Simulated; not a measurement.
## Dielectric response of HfO2 (110) films

Wanted: ε of fluorite HfO2 (110) by finite fields on slabs, and the band edges against the vacuum where run.

Calculated with an electronic-structure code; plane-wave DFT, PBE, built-in PAW, in the first sound run; inputs show where later runs differ.

## Step 1: The starting structure

The cell holds 12 atoms: 4 Hf and 8 O. Its edges and angles: a = 3.592 Å, b = 5.080 Å, c = 23.388 Å, α = 90.0°, β = 90.0°, γ = 90.0°. It derives from HfO2 (fluorite HfO2). Vacuum lies along c.

## Step 2: Relaxing the film, 12 atoms, units 4

The structure is relaxed first, because levels and dipoles at a surface follow the positions of the outer atoms.

Input file input.yaml:

```yaml
crystal:
  lattice:
    - [3.59210245, 0.0, 0.0]
    - [0.0, 5.08, 0.0]
    - [0.0, 0.0, 23.3881536726]
  atoms:
    - { symbol: Hf, position: [0.5, 0.5, 0.384810196] }
    - { symbol: O, position: [0.0, 0.75, 0.384810196] }
    - { symbol: O, position: [0.0, 0.25, 0.384810196] }
    - { symbol: Hf, position: [0.0, 0.0, 0.4616033987] }
    - { symbol: O, position: [0.5, 0.25, 0.4616033987] }
    - { symbol: O, position: [0.5, 0.75, 0.4616033987] }
    - { symbol: Hf, position: [0.5, 0.5, 0.5383966013] }
    - { symbol: O, position: [0.0, 0.75, 0.5383966013] }
    - { symbol: O, position: [0.0, 0.25, 0.5383966013] }
    - { symbol: Hf, position: [0.0, 0.0, 0.615189804] }
    - { symbol: O, position: [0.5, 0.25, 0.615189804] }
    - { symbol: O, position: [0.5, 0.75, 0.615189804] }
kpoints:
  mp_grid: { grid: [8, 6, 1] }
hamiltonian:
  xc: pbe
scf:
  occupations: { method: fixed }
  convergence: { dr2_threshold: 1.0e-09 }
efield:
  axis: 3
  dipole_correction: true
  ramp_position: 0.97
  ramp_width: 0.06
relax:
  f_tol: 0.003
  max_steps: 100
output:
  write_potential: true
  write_density: true
  volumetric_format: npy
```

Command:

```sh
$ dft run input.yaml --threads 16 --pin off --max-ram 32768MiB --backend cpu --events-out ev --progress --plain --runs-dir out
```

Numbers of over 12 decimals in the logs are rounded to 6 here.

Log:

```text
Engine: dft, aarch64-unknown-linux-gnu
Pseudopotentials: kind: paw
Pseudopotential: Hf, paw, valence charge 26, recommended cutoff 420 eV (normal), Hf.paw
Pseudopotential: O, paw, valence charge 6, recommended cutoff 420 eV (normal), O.paw
Functional definition: PBE
  parameter kappa = 0.804
  parameter beta = 0.066725
  exchange = pbe_x(kappa = kappa, mu = beta*pi^2/3)
  correlation = pbe_c(beta = beta)
Crystal: 12 atoms, lattice volume = 426.784 Å³
Basis set: ecut = 420 eV, 8287 PW (Γ), exchange–correlation on 50×72×320 points (8 copies of the dense FFT grid, shifted against one another)
Bands: 92, of which v1, the nominal top of the filled ones, is band 76 counted from 1 (75 counted from 0)
Symmetry: 4 space group operations
k-points: 20 of 48
Non-local potential: Hf, projectors of the file, l = 0: 3, l = 1: 2, l = 2: 2, l = 3: 3
Non-local potential: O, projectors of the file, l = 0: 2, l = 1: 2, l = 2: 1
PAW form: soft (Blöchl's): semilocal exchange-correlation on the pseudo side does not see the compensation charge
PAW one-centre angular grid: Hf, 590 points (default); XC on 64 Gauss nodes
PAW one-centre angular grid: O, 110 points (default); XC on 64 Gauss nodes
Initial density: superposition of atomic densities (neutral atoms: chi_scale 0, normalization atom), corrected by the library's trained network
Initial wavefunctions: pseudopotential atomic-orbital guess
Functional: x = pbe(κ = 0.804, μ = 0.219515), c = pbe(β = 0.066725)
SCF iter   1: F=—  HF=-67441.135491 eV  |F-HF|=—  |Δ(HF+E_count)|=         —  Δρ=4.33e-3  dr2=1.02e-1  ethr=1.77e-3  p=0.000 e·Å  D=2.75e-14 V/Å  ΔV_dip=-0.00 eV  dr2_dipole=1.30e-9  V_vac-E_F(+/−)=4.08/4.08 eV  ⟨swp⟩=4.5  Hψ=5840  notcnv=0  defer=280
efield: sawtooth ramp at fractional position 0.9700 (set: `efield.ramp_position`, or a place that a band, a saddle search or an elastic batch's reference lends), width 0.0600; the density the first Hamiltonian is built on has a dipole p = 0.000 e·Å; the dipole correction subtracts the counter field D = 2.75e-14 V/Å, which shifts the + side's vacuum level by -0.00 eV against the − side's; the planar-averaged density in the ramp window peaks in size at 7.5e-6 e/Å³
preconditioner: auto → Resta (q_TF=auto, 2.297 Å⁻¹)  ε∞=2.6  [insulator: Δε(μ)=1.772 eV  Ē_g=16.934 eV  n_scr=96 (ndim 8)  ℏωp=21.6 eV  f_vac=0.648  ε∞_Penn≈2.6  vacuum switching on, ρ_ref=2.1e-2 e/Å³]
SCF iter   2: F=—  HF=-67441.134088 eV  |F-HF|=—  |Δ(HF+E_count)|=   1.40e-3  Δρ=3.13e-3  dr2=2.98e-2  ethr=6.72e-5  p=0.000 e·Å  D=6.05e-6 V/Å  ΔV_dip=-0.00 eV  dr2_dipole=1.48e-9  V_vac-E_F(+/−)=3.65/3.65 eV  ⟨swp⟩=2.9  Hψ=3405  notcnv=0  defer=280
density mixer auto → msr1: gapped (density of states about μ 0.05 of a free-electron gas's, 96 screened modes)
SCF iter   3: F=—  HF=-67441.129547 eV  |F-HF|=—  |Δ(HF+E_count)|=   4.54e-3  Δρ=8.61e-4  dr2=3.56e-3  ethr=1.96e-5  p=0.000 e·Å  D=1.91e-6 V/Å  ΔV_dip=-0.00 eV  dr2_dipole=7.92e-11  V_vac-E_F(+/−)=3.68/3.68 eV  ⟨swp⟩=2.0  Hψ=2823  notcnv=0  defer=280
SCF iter   4: F=—  HF=-67441.130541 eV  |F-HF|=—  |Δ(HF+E_count)|=   9.94e-4  Δρ=2.23e-4  dr2=2.19e-4  ethr=2.34e-6  p=-0.000 e·Å  D=-2.55e-6 V/Å  ΔV_dip=0.00 eV  dr2_dipole=1.34e-10  V_vac-E_F(+/−)=3.53/3.53 eV  ⟨swp⟩=3.1  Hψ=2444  notcnv=0  defer=280
SCF iter   5: F=—  HF=-67441.130566 eV  |F-HF|=—  |Δ(HF+E_count)|=   2.46e-5  Δρ=9.65e-5  dr2=3.30e-5  ethr=1.44e-7  p=-0.000 e·Å  D=-3.31e-7 V/Å  ΔV_dip=0.00 eV  dr2_dipole=2.11e-14  V_vac-E_F(+/−)=3.50/3.50 eV  ⟨swp⟩=2.1  Hψ=3220  notcnv=0  defer=280
SCF iter   6: F=—  HF=-67441.130568 eV  |F-HF|=—  |Δ(HF+E_count)|=   2.95e-6  Δρ=4.72e-5  dr2=8.64e-6  ethr=2.17e-8  p=-0.000 e·Å  D=-9.57e-8 V/Å  ΔV_dip=0.00 eV  dr2_dipole=7.28e-14  V_vac-E_F(+/−)=3.50/3.50 eV  ⟨swp⟩=2.1  Hψ=2864  notcnv=0  defer=216
SCF iter   7: F=—  HF=-67441.130349 eV  |F-HF|=—  |Δ(HF+E_count)|=   2.20e-4  Δρ=1.62e-5  dr2=1.24e-6  ethr=5.69e-9  p=-0.000 e·Å  D=-2.50e-7 V/Å  ΔV_dip=0.00 eV  dr2_dipole=1.90e-13  V_vac-E_F(+/−)=3.50/3.50 eV  ⟨swp⟩=2.0  Hψ=3268  notcnv=0  defer=182
SCF iter   8: F=—  HF=-67441.130349 eV  |F-HF|=—  |Δ(HF+E_count)|=   7.69e-8  Δρ=4.04e-6  dr2=5.92e-8  ethr=8.18e-10  p=-0.000 e·Å  D=-1.57e-7 V/Å  ΔV_dip=0.00 eV  dr2_dipole=3.65e-13  V_vac-E_F(+/−)=3.50/3.50 eV  ⟨swp⟩=2.0  Hψ=3181  notcnv=0  defer=182
SCF iter   9: F=—  HF=-67441.130349 eV  |F-HF|=—  |Δ(HF+E_count)|=   1.06e-7  Δρ=1.19e-6  dr2=1.47e-8  ethr=3.89e-11  p=0.000 e·Å  D=1.92e-7 V/Å  ΔV_dip=-0.00 eV  dr2_dipole=1.49e-12  V_vac-E_F(+/−)=3.50/3.50 eV  ⟨swp⟩=2.2  Hψ=3190  notcnv=0  defer=182
SCF iter  10: F=—  HF=-67441.130349 eV  |F-HF|=—  |Δ(HF+E_count)|=   1.73e-9  Δρ=4.66e-7  dr2=9.83e-10  ethr=1.00e-12  p=-0.000 e·Å  D=-5.62e-8 V/Å  ΔV_dip=0.00 eV  dr2_dipole=1.19e-13  V_vac-E_F(+/−)=3.50/3.50 eV  ⟨swp⟩=7.2  Hψ=12721  notcnv=0
SCF iter  11: F=-67441.130349 eV  HF=-67441.130349 eV  |F-HF|=0.00e0  |Δ(HF+E_count)|=  2.62e-10  Δρ=1.67e-7  dr2=1.15e-10  ethr=1.00e-12  p=-0.000 e·Å  D=-4.97e-9 V/Å  ΔV_dip=0.00 eV  dr2_dipole=7.15e-18  V_vac-E_F(+/−)=3.50/3.50 eV  ⟨swp⟩=8.2  Hψ=10890  notcnv=0
SCF 1 converged in 11 iterations: F = -67441.130349 eV  dr2 = 1.15e-10
  greatest PAW one-centre occupation: 0.999 electrons in one spin orbital (limit 2), on the Hf atom at site 6 (counted from 0), in its partial waves of l = 3
relax step   1: F+E_penalty+E_count = -67441.13034894 eV  Δ(F+E_penalty+E_count) = +0.000e0 eV  max|allowed force component| = 4.132e0 eV/Å  Δτ_max = 0.0000 Å  (11 SCF iters, accepted)
Initial density: handed on by an earlier stage of this run
Initial wavefunctions: those handed on with the density
iter 1 solved again at ethr=6.43e-4 eV; its pass at ethr=3.10e-3 eV (dr2=9.77e-1 eV) is discarded
SCF iter   1: F=—  HF=-67442.688229 eV  |F-HF|=—  |Δ(HF+E_count)|=         —  Δρ=1.10e-2  dr2=9.76e-1  ethr=6.43e-4  p=-0.000 e·Å  D=-4.97e-9 V/Å  ΔV_dip=0.00 eV  dr2_dipole=5.33e-13  V_vac-E_F(+/−)=3.63/3.63 eV  ⟨swp⟩=1.0  Hψ=6561  notcnv=0  defer=230
efield: sawtooth ramp at fractional position 0.9700 (set: `efield.ramp_position`, or a place that a band, a saddle search or an elastic batch's reference lends), width 0.0600; the density the first Hamiltonian is built on has a dipole p = -0.000 e·Å; the dipole correction subtracts the counter field D = -4.97e-9 V/Å, which shifts the + side's vacuum level by +0.00 eV against the − side's; the planar-averaged density in the ramp window peaks in size at 2.5e-6 e/Å³
[...]
relax step   6: F+E_penalty+E_count = -67443.04408254 eV  Δ(F+E_penalty+E_count) = -6.375e-4 eV  max|allowed force component| = 5.201e-2 eV/Å  Δτ_max = 0.0057 Å  (9 SCF iters, accepted)
SCF iter   1: F=—  HF=-67443.044638 eV  |F-HF|=—  |Δ(HF+E_count)|=         —  Δρ=1.91e-4  dr2=5.20e-4  ethr=3.39e-6  p=0.000 e·Å  D=3.23e-7 V/Å  ΔV_dip=-0.00 eV  dr2_dipole=6.08e-12  V_vac-E_F(+/−)=5.23/5.23 eV  ⟨swp⟩=2.0  Hψ=2585  notcnv=0  defer=280
efield: sawtooth ramp at fractional position 0.9700 (set: `efield.ramp_position`, or a place that a band, a saddle search or an elastic batch's reference lends), width 0.0600; the density the first Hamiltonian is built on has a dipole p = 0.000 e·Å; the dipole correction subtracts the counter field D = 3.23e-7 V/Å, which shifts the + side's vacuum level by -0.00 eV against the − side's; the planar-averaged density in the ramp window peaks in size at 1.2e-6 e/Å³
preconditioner: auto → Resta (q_TF=auto, 2.297 Å⁻¹)  ε∞=2.5  [insulator: Δε(μ)=3.297 eV  Ē_g=17.528 eV  n_scr=96 (ndim 8)  ℏωp=21.6 eV  f_vac=0.656  ε∞_Penn≈2.5  vacuum switching on, ρ_ref=2.2e-2 e/Å³]
SCF iter   2: F=—  HF=-67443.044529 eV  |F-HF|=—  |Δ(HF+E_count)|=   1.10e-4  Δρ=1.00e-4  dr2=4.78e-5  ethr=3.42e-7  p=-0.000 e·Å  D=-1.10e-7 V/Å  ΔV_dip=0.00 eV  dr2_dipole=3.74e-14  V_vac-E_F(+/−)=5.24/5.24 eV  ⟨swp⟩=2.0  Hψ=2518  notcnv=0  defer=205  κ⁻¹=1.0e0(r=1)
density mixer auto → broyden: gapped, where msr1 would fit the directions that read negative (density of states about μ 0.00 of a free-electron gas's, 96 screened modes)
SCF iter   3: F=—  HF=-67443.044517 eV  |F-HF|=—  |Δ(HF+E_count)|=   1.20e-5  Δρ=5.16e-5  dr2=1.15e-5  ethr=3.15e-8  p=-0.000 e·Å  D=-7.28e-8 V/Å  ΔV_dip=0.00 eV  dr2_dipole=9.62e-15  V_vac-E_F(+/−)=5.24/5.24 eV  ⟨swp⟩=2.0  Hψ=2853  notcnv=0  defer=192  κ⁻¹=5.9e-2(r=2)
SCF iter   4: F=—  HF=-67443.044284 eV  |F-HF|=—  |Δ(HF+E_count)|=   2.32e-4  Δρ=1.75e-5  dr2=9.40e-7  ethr=7.55e-9  p=-0.000 e·Å  D=-7.87e-8 V/Å  ΔV_dip=0.00 eV  dr2_dipole=2.74e-14  V_vac-E_F(+/−)=5.24/5.24 eV  ⟨swp⟩=2.0  Hψ=2133  notcnv=0  defer=192  κ⁻¹=2.7e-3(r=3)
SCF iter   5: F=—  HF=-67443.044284 eV  |F-HF|=—  |Δ(HF+E_count)|=   3.30e-8  Δρ=6.39e-6  dr2=9.05e-8  ethr=6.18e-10  p=-0.000 e·Å  D=-1.24e-7 V/Å  ΔV_dip=0.00 eV  dr2_dipole=5.42e-17  V_vac-E_F(+/−)=5.24/5.24 eV  ⟨swp⟩=2.1  Hψ=2855  notcnv=0  defer=192  κ⁻¹=2.7e-4(r=4)
SCF iter   6: F=—  HF=-67443.044284 eV  |F-HF|=—  |Δ(HF+E_count)|=   8.99e-9  Δρ=2.48e-6  dr2=1.36e-8  ethr=5.95e-11  p=-0.000 e·Å  D=-1.25e-7 V/Å  ΔV_dip=0.00 eV  dr2_dipole=1.95e-14  V_vac-E_F(+/−)=5.24/5.24 eV  ⟨swp⟩=2.0  Hψ=3091  notcnv=0  defer=192  κ⁻¹=5.0e-5(r=5)
SCF iter   7: F=—  HF=-67443.044284 eV  |F-HF|=—  |Δ(HF+E_count)|=   2.78e-9  Δρ=6.22e-7  dr2=1.19e-9  ethr=8.93e-12  p=-0.000 e·Å  D=-9.28e-8 V/Å  ΔV_dip=0.00 eV  dr2_dipole=9.25e-14  V_vac-E_F(+/−)=5.24/5.24 eV  ⟨swp⟩=2.0  Hψ=2848  notcnv=0  defer=192  κ⁻¹=1.7e-6(r=6)
SCF iter   8: F=-67443.044284 eV  HF=-67443.044284 eV  |F-HF|=2.04e-10  |Δ(HF+E_count)|=   1.00e-9  Δρ=2.30e-7  dr2=1.75e-10  ethr=1.00e-12  p=-0.000 e·Å  D=-2.18e-9 V/Å  ΔV_dip=0.00 eV  dr2_dipole=2.65e-14  V_vac-E_F(+/−)=5.24/5.24 eV  ⟨swp⟩=8.1  Hψ=11502  notcnv=0
SCF 7 converged in 8 iterations: F = -67443.044284 eV  dr2 = 1.75e-10
relax step   7: F+E_penalty+E_count = -67443.04428443 eV  Δ(F+E_penalty+E_count) = -2.019e-4 eV  max|allowed force component| = 1.956e-3 eV/Å  Δτ_max = 0.0019 Å  (8 SCF iters, accepted)
NSCF: frozen V_eff on 20 k-points
the band table was solved once a step of the walk had ended and its energy, with any forces and stress, was formed, with the checks that follow a solve (10228 applications of the Hamiltonian). They found nothing against the state; the energy, forces and stress were not computed again (output.eigenvalues in the input reference)
WARN: The output density's exchange-correlation potential varies sharply where the density is thin. Do not read a vacuum level from v_tot or v_xc, or from such a field of the output density. On a cell that repeats whose density bears no net charge and no dipole along the vacuum's axis use v_es (v_loc + v_h of the components); under efield.dipole_correction with no amplitude use v_es + v_field, which holds any externa [...]
SCF converged after 8 iterations
Stability not checked: this state was not tested for a lower state beside it, because the mixer in use, unlike msr1, does not test its closes by its own steps (another_mixer; see scf.mixing.algorithm and scf.lower_state_search)
Free energy (F): -67443.044284 eV
Harris-Foulkes:  -67443.044284 eV  (|F-HF|=2.04e-10)
Internal energy: -67443.044284 eV  (E = F + TS)
E sigma→0 (E₀):  -67443.044284 eV
Fermi energy:    1.308533 eV
Dipole field:    D = -0.000000 V/Å  (p = -0.000000 e·Å, saw-weighted, corrected)
Work function:   Φ+ = 5.2423 eV   Φ− = 5.2423 eV
Levels:          The Fermi level and band energies are counted from a zero that moves with the ramp; work functions are not
--- Per-component energies (eV) ---
  E_band       = -2053.429905
  E_kinetic    = 3082.418629
  E_local      = -244227.479809  (includes V_loc(G=0)·N_el)
  E_nonlocal   = -4589.005930
  E_hartree    = 120039.355936
  E_xc         = -1788.945625
  E_vxc        = -1816.129844  (∫ρ·V_xc dr)
  E_paw        = -28971.230254  (= ΣΔE_a)
  E_vpaw       = 5418.034608  (= ΣTr[D̂ρ^β])
  E_aug_tail   = 0.019811  (compensation charges beyond the density's cutoff)
  E_efield     = 0.000000  (sawtooth field / dipole correction)
  E_vefield    = -0.000000  (∫n·V_field dr)
  E_ewald      = 89011.822956
  E_smearing   = -0.000000  (= −TS)
  E_closure    = 0.000000  (closes the sum)
  Σ components = -67443.044284   (vs F -67443.044284, Δ=0.00e0)
--- Forces (eV/Å), atoms counted from 1 ---
  atom   1  Hf     0.00000000    -0.00000000    -0.00104405
  atom   2  O      0.00000000     0.00195610    -0.00039534
  atom   3  O      0.00000000    -0.00195610    -0.00039534
  atom   4  Hf     0.00000000     0.00000000     0.00025888
  atom   5  O      0.00000000     0.00013046     0.00058187
  atom   6  O      0.00000000    -0.00013046     0.00058187
  atom   7  Hf     0.00000000    -0.00000000    -0.00025691
  atom   8  O      0.00000000     0.00012963    -0.00058177
  atom   9  O      0.00000000    -0.00012963    -0.00058177
  atom  10  Hf     0.00000000     0.00000000     0.00104278
  atom  11  O      0.00000000     0.00195523     0.00039514
  atom  12  O      0.00000000    -0.00195523     0.00039514
  max |Σ_I F_I| component: 5.08e-7 eV/Å
--- Band table (eV; the first three rows and the last of 20) ---
  k-point 0: bands = [... 72 lower, 0.2028, 0.2473, 1.2499, 1.3085, 4.8426, 4.8707, 5.0239, 5.1501, ... 12 higher]
  k-point 1: bands = [... 72 lower, -0.0747, 0.0047, 0.8741, 0.9023, 4.9905, 4.9985, 5.1666, 5.2417, ... 12 higher]
  k-point 2: bands = [... 72 lower, -0.1324, -0.0205, 0.0402, 0.0607, 5.2624, 5.2681, 5.5584, 5.5741, ... 12 higher]
  k-point 19: bands = [... 72 lower, -0.0228, -0.0228, 0.1886, 0.1886, 5.5837, 5.5837, 5.8789, 5.8789, ... 12 higher]
--- Relaxed structure (7 steps of the walk, 7 accepted, 0 SCFs on fresh bases) ---
  F+E_penalty+E_count = -67443.04428443 eV   max|allowed force component| = 1.956e-3 eV/Å
  atoms:
    - { symbol: Hf, position: [0.5, 0.500000, 0.395059] }
    - { symbol: O, position: [0, 0.739453, 0.380989] }
    - { symbol: O, position: [0, 0.260547, 0.380989] }
    - { symbol: Hf, position: [0, -3.49951082997167e-18, 0.448252] }
    - { symbol: O, position: [0.5, 0.244638, 0.460766] }
    - { symbol: O, position: [0.5, 0.755362, 0.460766] }
    - { symbol: Hf, position: [0.5, 0.500000, 0.551748] }
    - { symbol: O, position: [0, 0.744638, 0.539234] }
    - { symbol: O, position: [0, 0.255362, 0.539234] }
    - { symbol: Hf, position: [0, -2.7065640388983196e-18, 0.604941] }
    - { symbol: O, position: [0.5, 0.239453, 0.619011] }
    - { symbol: O, position: [0.5, 0.760547, 0.619011] }
```

The job ended after 37 s (16 threads of Arm Neoverse V2, shared host; peak memory 3.2 GiB; 9.3 min of CPU time).

The steps of the relaxation:

| step | energy less that of the first step (eV) | largest force component (eV/Å) |
| --- | --- | --- |
| 1 | 0.0000 | 4.1323 |
| 2 | -1.3708 | 2.1743 |
| 3 | -1.7458 | 1.1922 |
| 4 | -1.9084 | 0.2500 |
| 5 | -1.9131 | 0.0945 |
| 6 | -1.9137 | 0.0520 |
| 7 | -1.9139 | 0.0020 |

The run keeps the 4 symmetry operations that it works with, so distortions that break them were not tested.

The atoms that moved most (Å):

| atom | dx | dy | dz | length |
| --- | --- | --- | --- | --- |
| Hf4 | 0.000 | 0.000 | -0.312 | 0.312 |
| Hf7 | 0.000 | 0.000 | 0.312 | 0.312 |
| Hf1 | 0.000 | 0.000 | 0.240 | 0.240 |
| Hf10 | 0.000 | 0.000 | -0.240 | 0.240 |
| O3 | 0.000 | 0.054 | -0.089 | 0.104 |
| O2 | 0.000 | -0.054 | -0.089 | 0.104 |
| O11 | 0.000 | -0.054 | 0.089 | 0.104 |
| O12 | 0.000 | 0.054 | 0.089 | 0.104 |

The relaxed structure:

```cif
data_structure
_symmetry_space_group_name_H-M 'P 1'
_symmetry_Int_Tables_number 1
_cell_length_a 3.5921
_cell_length_b 5.0800
_cell_length_c 23.3882
_cell_angle_alpha 90.000
_cell_angle_beta 90.000
_cell_angle_gamma 90.000
_cell_volume 426.78
loop_
_atom_site_label
_atom_site_type_symbol
_atom_site_fract_x
_atom_site_fract_y
_atom_site_fract_z
_atom_site_occupancy
Hf1 Hf 0.50000 0.50000 0.39506 1
O2 O 0.00000 0.73945 0.38099 1
O3 O 0.00000 0.26055 0.38099 1
Hf4 Hf 0.00000 0.00000 0.44825 1
O5 O 0.50000 0.24464 0.46077 1
O6 O 0.50000 0.75536 0.46077 1
Hf7 Hf 0.50000 0.50000 0.55175 1
O8 O 0.00000 0.74464 0.53923 1
O9 O 0.00000 0.25536 0.53923 1
Hf10 Hf 0.00000 0.00000 0.60494 1
O11 O 0.50000 0.23945 0.61901 1
O12 O 0.50000 0.76055 0.61901 1
```

This step gave:

- gap on the k-mesh: 3.296 eV
- dipole along the normal: -3.59e-7 e·Å
- ionisation energy, upper face: 5.242 eV
- electron affinity, upper face: 1.946 eV

Running mean over 1.796 Å of the planar mean; the ramp of the sawtooth is left out. Electron's electrostatic potential energy less the highest filled level against z:

| z (Å) | electron's electrostatic potential energy less the highest filled level (eV) |
| --- | --- |
| 3 | 5.24 |
| 4 | 5.24 |
| 5 | 5.24 |
| 6 | 5.23 |
| 7 | 5.06 |
| 8 | 1.19 |
| 9 | -6.00 |
| 10 | -8.47 |
| 11 | -5.23 |
| 12 | -3.83 |
| 13 | -7.86 |
| 14 | -7.72 |
| 15 | -2.02 |
| 16 | 4.59 |
| 17 | 5.21 |
| 18 | 5.24 |
| 19 | 5.24 |
| 20 | 5.24 |

The relaxation took 7 steps and lowered the energy by 1.9 eV; the largest force on the free atoms ends at 0.0020 eV/Å.

The gap is 3.30 eV, with the valence edge 5.24 eV and the conduction edge 1.95 eV under the upper vacuum level.

(Part 1 of 7 ends here.)

[Logs are printed without paths, hosts, clocks, repeated set-up lines and the standing remarks that a program may print on its own settings, such as how far it seeks lower states.]

[Hosts, paths, dates, database ids (printed as entryN), source tags and the programs' standing remarks are cut or masked in the printed files.]

[Maps of the electrostatic potential energy from the program leave out the sawtooth potential of an applied field or a dipole correction, so their vacuum need not be flat; planar profiles and work functions include it.]
